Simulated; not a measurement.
Entries from a set of simulations; values are calculated unless marked as measured.

```xyz
5
Lattice="-1.793 1.793 5.373 1.793 -1.793 5.373 1.793 1.793 -5.373" Properties=species:S:1:pos:R:3 pbc="T T T" subject="A hypothetical structure for LiBe2P2" method="DFT, PBE, plane-wave PAW, files of the set soft_1, scalar-relativistic, no spin, cell and ions relaxed at zero pressure; PAW set soft_1 (and 1 further level or step)" program="unnamed code" settings_of_one_run="cutoff 420 eV, 10×10×10 k-mesh, Fermi-Dirac occupations, smearing width 0.05 eV, PAW set soft 1" cost="2 runs, 6.5 s in all on 4 threads of AMD EPYC 9B45 (Zen 5), shared host (the runs of this entry)" notes="Bands cross the Fermi level, so it is a metal or semimetal at this level. The electron count is odd, which forces that without spin polarisation or a larger cell." space_group_relaxed="I4/mmm" conventional_cell="a = 3.586, b = 3.586, c = 10.745 Å; α = 90.0°, β = 90.0°, γ = 90.0°" volume_per_atom="13.82 Å³ (guess 12.55)"
P     0.000    0.000    6.794
P     0.000    0.000    3.951
Be    1.793    0.000    2.686
Be    0.000    1.793    2.686
Li    0.000    0.000    0.000
```

[Logs are printed without paths, hosts, clocks, repeated set-up lines and the standing remarks that a program may print on its own settings, such as how far it seeks lower states.]

[Hosts, paths, dates, database ids (printed as entryN), source tags and the programs' standing remarks are cut or masked in the printed files.]
